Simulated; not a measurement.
# What other settings do to the phonons of CaH2S2 (built on the sites of a database entry of CaH2O2)

Which inputs matter for the phonons of CaH2S2 (built on the sites of a database entry of CaH2O2), and which break the run?

Program: an electronic-structure code. Level of theory: DFT PBEsol, scalar-relativistic, plane waves, PAW. Results are calculated unless marked as measured.

The structure was built from a prototype and need not be the compound's stable phase.

## 1. Set-up

Symmetry: P-3m1, No. 164, trigonal system. The conventional cell has a = 4.324 Å, b = 4.324 Å, c = 5.785 Å, α = 90.00°, β = 90.00°, γ = 120.00°. Nearest to Ca lie 6 S at 2.82 Å. Nearest to H lie 1 S at 1.36 Å. Nearest to S lie 1 H at 1.36 Å and 3 Ca at 2.82 Å. Farther neighbours and most contacts between anions are not listed.

## 2. Modes at Γ

The cell comes from relaxations at this level that are not shown. The zone centre comes first: it holds the modes that light can see, as far as symmetry allows. The response to a homogeneous field gives the Born charges and the dielectric tensor, and its change with displacement the Raman tensors.

Input file input.yaml:

```yaml
crystal:
  lattice:
    - [4.3236979803, 0.0, 0.0]
    - [-2.1618489902, 3.7444322892, 0.0]
    - [0.0, 0.0, 5.7849619197]
  atoms:
    - { symbol: Ca, position: [0.0, 0.0, 0.0] }
    - { symbol: H, position: [0.3333333333, 0.6666666667, 0.5379721974] }
    - { symbol: H, position: [0.6666666667, 0.3333333333, 0.4620278026] }
    - { symbol: S, position: [0.3333333333, 0.6666666667, 0.7727854978] }
    - { symbol: S, position: [0.6666666667, 0.3333333333, 0.2272145022] }
kpoints:
  mp_grid: { grid: [6, 6, 4] }
hamiltonian:
  xc: pbesol
scf:
  occupations: { method: fixed }
output:
  eigenvalues: true
phonons:
  method: dfpt
  dielectric: true
  rigid_motions: translations
  raman: true
```

The run is started by

```
> dft run input.yaml --threads 8 --pin off --max-ram 14336MiB --backend cpu --events-out ev --progress --plain --runs-dir out
```

Numbers of over 12 decimals in the logs are rounded to 6 here.

The log of the run:

```text
Engine: dft, x86_64-unknown-linux-gnu
Pseudopotentials: kind: paw
Pseudopotential: Ca, paw, valence charge 10, recommended cutoff 420 eV (normal), Ca.paw
Pseudopotential: H, paw, valence charge 1, recommended cutoff 420 eV (normal), H.paw
Pseudopotential: S, paw, valence charge 6, recommended cutoff 420 eV (normal), S.paw
Functional definition: PBEsol
  exchange = pbesol_x
  correlation = pbesol_c
Crystal: 5 atoms, lattice volume = 93.657 Å³
Basis set: ecut = 420 eV, 1825 PW (Γ), exchange–correlation on 60×60×80 points (8 copies of the dense FFT grid, shifted against one another)
Bands: 17, of which v1, the nominal top of the filled ones, is band 12 counted from 1 (11 counted from 0)
Symmetry: 12 space group operations
k-points: 47 of 144 (irreducible under 2 space group operations, time reversal used)
Non-local potential: Ca, projectors of the file, l = 0: 3, l = 1: 2, l = 2: 2
Non-local potential: H, projectors of the file, l = 0: 2, l = 1: 1
Non-local potential: S, projectors of the file, l = 0: 2, l = 1: 2, l = 2: 2
PAW form: soft (Blöchl's): semilocal exchange-correlation on the pseudo side does not see the compensation charge
PAW frozen core: Ca, regenerated for the run's functional, and the local potential with it (the file was generated under x = pbe(κ = 0.804, μ = 0.219515), c = pbe(β = 0.066725))
PAW frozen core: S, regenerated for the run's functional, and the local potential with it (the file was generated under x = pbe(κ = 0.804, μ = 0.219515), c = pbe(β = 0.066725))
PAW one-centre angular grid: Ca, 110 points (default); XC on 64 Gauss nodes
PAW one-centre angular grid: H, 110 points (default); XC on 64 Gauss nodes
PAW one-centre angular grid: S, 110 points (default); XC on 64 Gauss nodes
Initial density: superposition of atomic densities (neutral atoms: chi_scale 0, normalization atom), corrected by the library's trained network
Initial wavefunctions: pseudopotential atomic-orbital guess
Functional: x = pbesol(κ = 0.804, μ = 0.123457), c = pbesol(β = 0.046)
SCF iter   1: F=—  HF=-3599.408344 eV  |F-HF|=—  |Δ(HF+E_count)|=         —  Δρ=4.65e-3  dr2=2.36e-2  ethr=1.77e-3  ⟨swp⟩=4.7  Hψ=3855  notcnv=0  defer=129
preconditioner: auto → Resta (q_TF=auto, 2.174 Å⁻¹)  ε∞=3.5  [insulator: Δε(μ)=3.158 eV  Ē_g=9.695 eV  n_scr=22 (ndim 8)  ℏωp=15.3 eV  f_vac=0.038  ε∞_Penn≈3.5]
SCF iter   2: F=—  HF=-3599.403245 eV  |F-HF|=—  |Δ(HF+E_count)|=   5.10e-3  Δρ=2.26e-3  dr2=5.12e-3  ethr=9.82e-5  ⟨swp⟩=2.9  Hψ=1623  notcnv=0  defer=139
SCF iter   3: F=—  HF=-3599.402642 eV  |F-HF|=—  |Δ(HF+E_count)|=   6.03e-4  Δρ=3.58e-4  dr2=1.63e-4  ethr=2.13e-5  ⟨swp⟩=2.7  Hψ=1172  notcnv=0  defer=139
SCF iter   4: F=—  HF=-3599.402720 eV  |F-HF|=—  |Δ(HF+E_count)|=   7.82e-5  Δρ=1.19e-4  dr2=2.01e-5  ethr=6.81e-7  ⟨swp⟩=2.7  Hψ=1174  notcnv=0  defer=139
SCF iter   5: F=—  HF=-3599.402734 eV  |F-HF|=—  |Δ(HF+E_count)|=   1.41e-5  Δρ=3.28e-5  dr2=1.58e-6  ethr=8.36e-8  ⟨swp⟩=2.0  Hψ=1069  notcnv=0  defer=90
SCF iter   6: F=—  HF=-3599.402737 eV  |F-HF|=—  |Δ(HF+E_count)|=   2.47e-6  Δρ=7.09e-6  dr2=6.52e-8  ethr=6.59e-9  ⟨swp⟩=2.0  Hψ=1072  notcnv=0  defer=87
SCF iter   7: F=—  HF=-3599.402737 eV  |F-HF|=—  |Δ(HF+E_count)|=   2.67e-7  Δρ=1.66e-6  dr2=4.61e-9  ethr=2.72e-10  ⟨swp⟩=2.0  Hψ=1145  notcnv=0  defer=88
SCF iter   8: F=—  HF=-3599.402737 eV  |F-HF|=—  |Δ(HF+E_count)|=   1.77e-8  Δρ=4.92e-7  dr2=4.72e-10  ethr=1.92e-11  ⟨swp⟩=2.0  Hψ=1126  notcnv=0  defer=88
SCF iter   9: F=-3599.402737 eV  HF=-3599.402737 eV  |F-HF|=1.18e-11  |Δ(HF+E_count)|=  8.45e-10  Δρ=1.08e-7  dr2=1.46e-11  ethr=1.00e-12  ⟨swp⟩=14.3  Hψ=6692  notcnv=0
SCF 1 converged in 9 iterations: F = -3599.402737 eV  dr2 = 1.46e-11
  greatest PAW one-centre occupation: 0.995 electrons in one spin orbital (limit 2), on the Ca atom at site 0 (counted from 0), in its partial waves of l = 0
DFPT response loops at Γ: preconditioner auto → Resta (q_TF=auto, 2.174 Å⁻¹)  ε∞=4.3 (no band partly filled); β = 1.00, the filter's whole step (`scf.mixing.beta` (0.50) is not read by the response loops at its default; to damp them type it under 1.00, their step now; it binds the ground state too); Broyden in place of MSR1
── the response to a field inside a basis, on 8×8×6 k-points: an SCF that follows is theirs, and a resumed run solves both again ──
Bands: 13, of which v1, the nominal top of the filled ones, is band 12 counted from 1 (11 counted from 0)
k-points: 108 of 384 (irreducible under 4 space group operations)
Initial density: handed on by an earlier stage of this run
Initial wavefunctions: pseudopotential atomic-orbital guess (no wavefunctions were taken with the density)
Eigensolver: Dense (108 Hₖ)
SCF iter   1: F=—  HF=-3599.400713 eV  |F-HF|=—  |Δ(HF+E_count)|=         —  Δρ=1.33e-4  dr2=3.22e-6  ethr=1.00e-1
preconditioner: auto → Resta (q_TF=auto, 2.174 Å⁻¹)  ε∞=4.3  [insulator: Δε(μ)=3.283 eV  Ē_g=8.491 eV  n_scr=22 (ndim 8)  ℏωp=15.3 eV  f_vac=0.034  ε∞_Penn≈4.3]
SCF iter   2: F=—  HF=-3599.400716 eV  |F-HF|=—  |Δ(HF+E_count)|=   2.88e-6  Δρ=6.98e-5  dr2=8.66e-7  ethr=1.34e-8
SCF iter   3: F=—  HF=-3599.400717 eV  |F-HF|=—  |Δ(HF+E_count)|=   1.22e-6  Δρ=2.53e-6  dr2=4.34e-9  ethr=3.61e-9
SCF iter   4: F=—  HF=-3599.400717 eV  |F-HF|=—  |Δ(HF+E_count)|=   4.04e-9  Δρ=6.62e-7  dr2=5.26e-10  ethr=1.81e-11
SCF iter   5: F=-3599.400717 eV  HF=-3599.400717 eV  |F-HF|=6.59e-11  |Δ(HF+E_count)|=  7.22e-10  Δρ=1.36e-7  dr2=3.13e-11  ethr=2.19e-12
SCF 1 converged in 5 iterations: F = -3599.400717 eV  dr2 = 3.13e-11
DFPT response loops at Γ: mixed as the last ones told, above
DFPT response loops at Γ: mixed as the last ones told, above
SCF converged after 9 iterations
Free energy (F): -3599.402737 eV
Harris-Foulkes:  -3599.402737 eV  (|F-HF|=1.18e-11)
Internal energy: -3599.402737 eV  (E = F + TS)
E sigma→0 (E₀):  -3599.402737 eV
Fermi energy:    2.678850 eV
--- Per-component energies (eV) ---
  E_band       = -207.242898
  E_kinetic    = 518.151808
  E_local      = -1266.835560  (includes V_loc(G=0)·N_el)
  E_nonlocal   = 124.574952
  E_hartree    = 430.414601
  E_xc         = -345.683070
  E_vxc        = -367.897268  (∫ρ·V_xc dr)
  E_paw        = -2006.233104  (= ΣΔE_a)
  E_vpaw       = -76.063800  (= ΣTr[D̂ρ^β])
  E_aug_tail   = -0.002229  (compensation charges beyond the density's cutoff)
  E_ewald      = -1054.032829
  E_core_change = 0.242693  (= ΣΔE_core)
  E_smearing   = -0.000000  (= −TS)
  E_closure    = -0.000000  (closes the sum)
  Σ components = -3599.402737   (vs F -3599.402737, Δ=0.00e0)
--- Band table (eV; the first three rows and the last of 47) ---
  k-point 0: bands = [... 8 lower, 1.3863, 1.3863, 2.6789, 2.6789, 6.4027, 6.5173, 7.3038, 7.6978, ... 1 higher]
  k-point 1: bands = [... 8 lower, 1.4525, 1.4525, 2.5729, 2.5729, 6.3305, 7.0726, 7.6011, 7.6011, ... 1 higher]
  k-point 2: bands = [... 8 lower, 1.5321, 1.5321, 2.4546, 2.4546, 6.3932, 7.5094, 7.5094, 7.5855, ... 1 higher]
  k-point 46: bands = [... 8 lower, 0.8109, 1.3946, 1.5237, 2.0538, 6.7629, 7.2401, 8.1703, 8.6923, ... 1 higher]
--- Phonons (Γ-DFPT): 6 representative perturbations + reference, on 47 of 144 k-points (Σ response iterations 19) ---
  k mesh reduced under 2 symmetry operations, with k and −k counted as one. Each operation leaves every solved perturbation unchanged. A smaller set is not considered because the run solves the response to a homogeneous field
  ASR residual: 1.227e-4 → 0.000e0 eV/Å²; symmetrization residual: 8.437e-7 eV/Å²
  ASR residual per site (eV/Å²): 6.21e-5 1.83e-5 1.83e-5 1.23e-4 1.23e-4
  Γ frequencies (cm⁻¹): 0.00 0.00 0.00 153.51 153.51 202.56 205.80 205.80 226.51 250.23 250.23 464.62 464.62 2557.41 2562.73
  ε∞ (high-frequency dielectric tensor):
        3.791704    -0.000000     0.000000
       -0.000000     3.791704     0.000000
        0.000000     0.000000     3.493281
  ε⁰ (static dielectric tensor: ions relaxed, cell fixed):
        6.388398     0.000000     0.000000
       -0.000000     6.388398    -0.000000
        0.000000    -0.000000     4.794723
  ε⁰ − ε∞ (ionic part):
        2.596695     0.000000     0.000000
        0.000000     2.596695    -0.000000
        0.000000    -0.000000     1.301443
  softest optical mode at Γ: 153.51 cm⁻¹; the repairs (sum rule, projections) moved no ω² at Γ by more than (2.89 cm⁻¹)²
  Born effective charges Z* (e; rows j = field, columns β = displacement):
    site 0:
         2.44598   -0.00000    0.00000
        -0.00000    2.44598    0.00000
         0.00000    0.00000    1.76099
    site 1:
         0.11708   -0.00000    0.00000
        -0.00000    0.11708    0.00000
         0.00000    0.00000    0.26460
    site 2:
         0.11708   -0.00000    0.00000
        -0.00000    0.11708    0.00000
         0.00000    0.00000    0.26460
    site 3:
        -1.34007    0.00000   -0.00000
         0.00000   -1.34007   -0.00000
        -0.00000   -0.00000   -1.14510
    site 4:
        -1.34007    0.00000   -0.00000
         0.00000   -1.34007   -0.00000
        -0.00000   -0.00000   -1.14510
  Z* charge neutrality: 5.226e-4 e pre-enforcement
  solved inside a basis spanned on kpoints, on 8×8×6 k-points: ε∞ is read to err by 8.8e-3, Z* by 1.1e-2 e (field_mesh: kpoints solves on kpoints); Z* is corrected for what the basis lacks
  Raman tensors (in the event stream and the table raman_tensors.tsv): an entry may err by 1.0e-2 Å², one of the second-order susceptibility by 1.1e-20 pm/V (basis, points and sum rule); their sum over the sites missed zero by 1.776e-15 Å² ahead of its enforcement
  optical modes at Γ without the LO–TO term, one row a degenerate level:
      ω (cm⁻¹)  modes    IR ((D/Å)²/amu)  static Raman (Å⁴/amu)  depolarisation
        153.51      2             0.0000                 2.5411           0.750
        202.56      1             0.0000                22.4694           0.041
        205.80      2             2.0226                 0.0000               —
        226.51      1             2.9012                 0.0000               —
        250.23      2            11.2896                 0.0000               —
        464.62      2             0.0000               232.5198           0.750
       2557.41      1             0.0000              5345.8453           0.077
       2562.73      1             3.9761                 0.0000               —
  optical modes at Γ + LO–TO along q̂ = [1.0000, 0.0000, 0.0000]:
      ω (cm⁻¹)  modes    IR ((D/Å)²/amu)  static Raman (Å⁴/amu)  depolarisation
        153.51      2             0.0000                 2.5411           0.750
        202.56      1             0.0000                22.4694           0.041
        205.80      1             1.0113                 0.0000               —
        210.88      1             0.1142                 0.0000               —
        226.51      1             2.9012                 0.0000               —
        250.23      1             5.6448                 0.0000               —
        316.98      1             6.5418                 0.0000               —
        464.62      2             0.0000               232.5198           0.750
       2557.41      1             0.0000              5345.8453           0.077
       2562.73      1             3.9761                 0.0000               —
  optical modes at Γ + LO–TO along q̂ = [0.0000, 1.0000, 0.0000]:
      ω (cm⁻¹)  modes    IR ((D/Å)²/amu)  static Raman (Å⁴/amu)  depolarisation
        153.51      2             0.0000                 2.5411           0.750
        202.56      1             0.0000                22.4694           0.041
        205.80      1             1.0113                 0.0000               —
        210.88      1             0.1142                 0.0000               —
        226.51      1             2.9012                 0.0000               —
        250.23      1             5.6448                 0.0000               —
        316.98      1             6.5418                 0.0000               —
        464.62      2             0.0000               232.5198           0.750
       2557.41      1             0.0000              5345.8453           0.077
       2562.73      1             3.9761                 0.0000               —
  optical modes at Γ + LO–TO along q̂ = [0.0000, 0.0000, 1.0000]:
      ω (cm⁻¹)  modes    IR ((D/Å)²/amu)  static Raman (Å⁴/amu)  depolarisation
        153.51      2             0.0000                 2.5411           0.750
        202.56      1             0.0000                22.4694           0.041
        205.80      2             2.0226                 0.0000               —
        250.23      2            11.2896                 0.0000               —
        264.85      1             2.8781                 0.0000               —
        464.62      2             0.0000               232.5198           0.750
       2557.41      1             0.0000              5345.8453           0.077
       2567.80      1             3.9991                 0.0000               —
```

The job ended after 57 s (8 threads of Intel Xeon Platinum 8375C at 2.90GHz (Ice Lake), shared host; peak memory 1.8 GiB; 6.9 min of CPU time).

This step gave:

```yaml
gap_on_the_k_mesh: 3.222 eV
volume_per_atom: 18.73 Å³
sum_rule_residual_before_enforcement: 1.23e-4 eV/Å²
miss_of_the_charge_sum_rule: 5.23e-4 e
estimated_error_of_the_dielectric_tensor: 0.008802
estimated_error_of_the_born_charges: 0.01086 e
point_group: -3m
highest_optical_mode_at_the_zone_centre_no_lo_to_term: 2563 cm⁻¹
lowest_optical_zone_centre_mode: 153.5 cm⁻¹
mean_high_frequency_dielectric_constant: 3.692
largest_born_charge_third_of_the_trace: 2.218 e
mean_static_dielectric_constant: 5.857
top_of_the_zone_centre_spectrum_with_the_field: 2568 cm⁻¹
```

Without the LO-TO term. Patterns of degenerate modes are one choice out of their space. Modes at Γ, with each element's share of the kinetic energy:

| mode | frequency (cm⁻¹) | symmetry | Ca % | H % | S % |
| --- | --- | --- | --- | --- | --- |
| 1 | 0.0 | acoustic | 38 | 2 | 60 |
| 2 | 0.0 | acoustic | 38 | 2 | 60 |
| 3 | 0.0 | acoustic | 38 | 2 | 60 |
| 4 | 153.5 | Eg | 0 | 1 | 99 |
| 5 | 153.5 | Eg | 0 | 1 | 99 |
| 6 | 202.6 | A1g | 0 | 3 | 97 |
| 7 | 205.8 | Eu | 34 | 56 | 11 |
| 8 | 205.8 | Eu | 34 | 56 | 11 |
| 9 | 226.5 | A2u | 62 | 1 | 37 |
| 10 | 250.2 | Eu | 29 | 42 | 29 |
| 11 | 250.2 | Eu | 29 | 42 | 29 |
| 12 | 464.6 | Eg | 0 | 99 | 1 |
| 13 | 464.6 | Eg | 0 | 99 | 1 |
| 14 | 2557.4 | A1g | 0 | 97 | 3 |
| 15 | 2562.7 | A2u | 0 | 97 | 3 |

Displacements in mode 4 (153.5 cm⁻¹), the largest set to 1:
```
Ca1  0.00  0.00  0.00
H2   0.45 -0.58  0.00
H3  -0.45  0.58  0.00
S4   0.79 -1.00  0.00
S5  -0.79  1.00  0.00
```

Displacements in mode 13 (464.6 cm⁻¹), the largest set to 1:
```
Ca1  0.00  0.00  0.00
H2   1.00 -0.09  0.00
H3  -1.00  0.09  0.00
S4  -0.02  0.00  0.00
S5   0.02  0.00  0.00
```

Before it was imposed, the acoustic sum rule was missed by 1.2e-4 eV/Å² and the charge sum rule by 5.2e-4 e. Small misses are needed for a sound result but don't prove that mesh and cutoff are converged. The lowest optical mode is real, 154 cm⁻¹.

(Continued in part 2 of 2.)

[Logs are printed without paths, hosts, clocks, repeated set-up lines and the standing remarks that a program may print on its own settings, such as how far it seeks lower states.]

[Hosts, paths, dates, database ids (printed as entryN), source tags and the programs' standing remarks are cut or masked in the printed files.]
